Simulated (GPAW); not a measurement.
# Calculated records

```
2H-CrSSe monolayer: work function by functional and basis
1.0
     3.12867    0.00000    0.00000
    -1.56434    2.70951    0.00000
     0.00000    0.00000   17.04820
Se Cr S
1 1 1
Direct
  0.33333 0.66667 0.41060
  0.00000 0.00000 0.50539
  0.33333 0.66667 0.58940
# method: GPAW, PAW setups; slab in vacuum (and 2 further levels or steps)
# program: GPAW 26.7.0
# settings of one run: mode pw, cutoff 400 eV, PBE, k mesh (12, 12), fermi-dirac smearing, smearing width 0.05 eV, nbands 160, dipole on, probe 4.8 Å, vac 7 Å
# cost: 9 runs, 4.2 min in all on 1 thread of AMD EPYC 9B45 (Zen 5), shared host (the runs of this entry)
# notes: This run has no spin polarisation, although Cr can carry a moment. The levels nearest the Fermi level on the mesh lie 0.824 eV apart, so the slab is gapped there: the smearing puts the Fermi level inside the gap, and from either face the ionisation energy is the work function plus 0.44 eV. Both are Kohn-Sham levels on the mesh, and semilocal gaps are too small, so the affinity tends to come out too large and the ionisation energy too small. Work functions of a gapped slab move with the place of the Fermi level in the gap; over the runs without a planted fault the highest filled level on the mesh lies 5.76 (lcao) to 6.41 eV (vdW-DF2) under the upper vacuum level. The relaxation of atoms and cell ran in a fully periodic cell without the dipole layer, so the atoms of this polar layer felt a small spurious field. The runs had no spin polarisation, so a magnetic state, which thin layers of d-metal atoms can have, wasn’t tested. The layer’s cell and atoms come from the relaxation; spin-orbit coupling and temperature are left out.
# work function, upper and lower face (Fermi level placed in the gap by the smearing): 5.564 and 4.734 eV
# ionisation energy from the upper face (highest filled level on the mesh): 6.00 eV
# electron affinity from the upper face (lowest empty Kohn-Sham level on the mesh): 5.18 eV
# dipole along the normal: -0.0387 e Å
```

[Logs are printed without paths, hosts, clocks, repeated set-up lines and the standing remarks that a program may print on its own settings, such as how far it seeks lower states.]

[Hosts, paths, dates, database ids (printed as entryN), source tags and the programs' standing remarks are cut or masked in the printed files.]
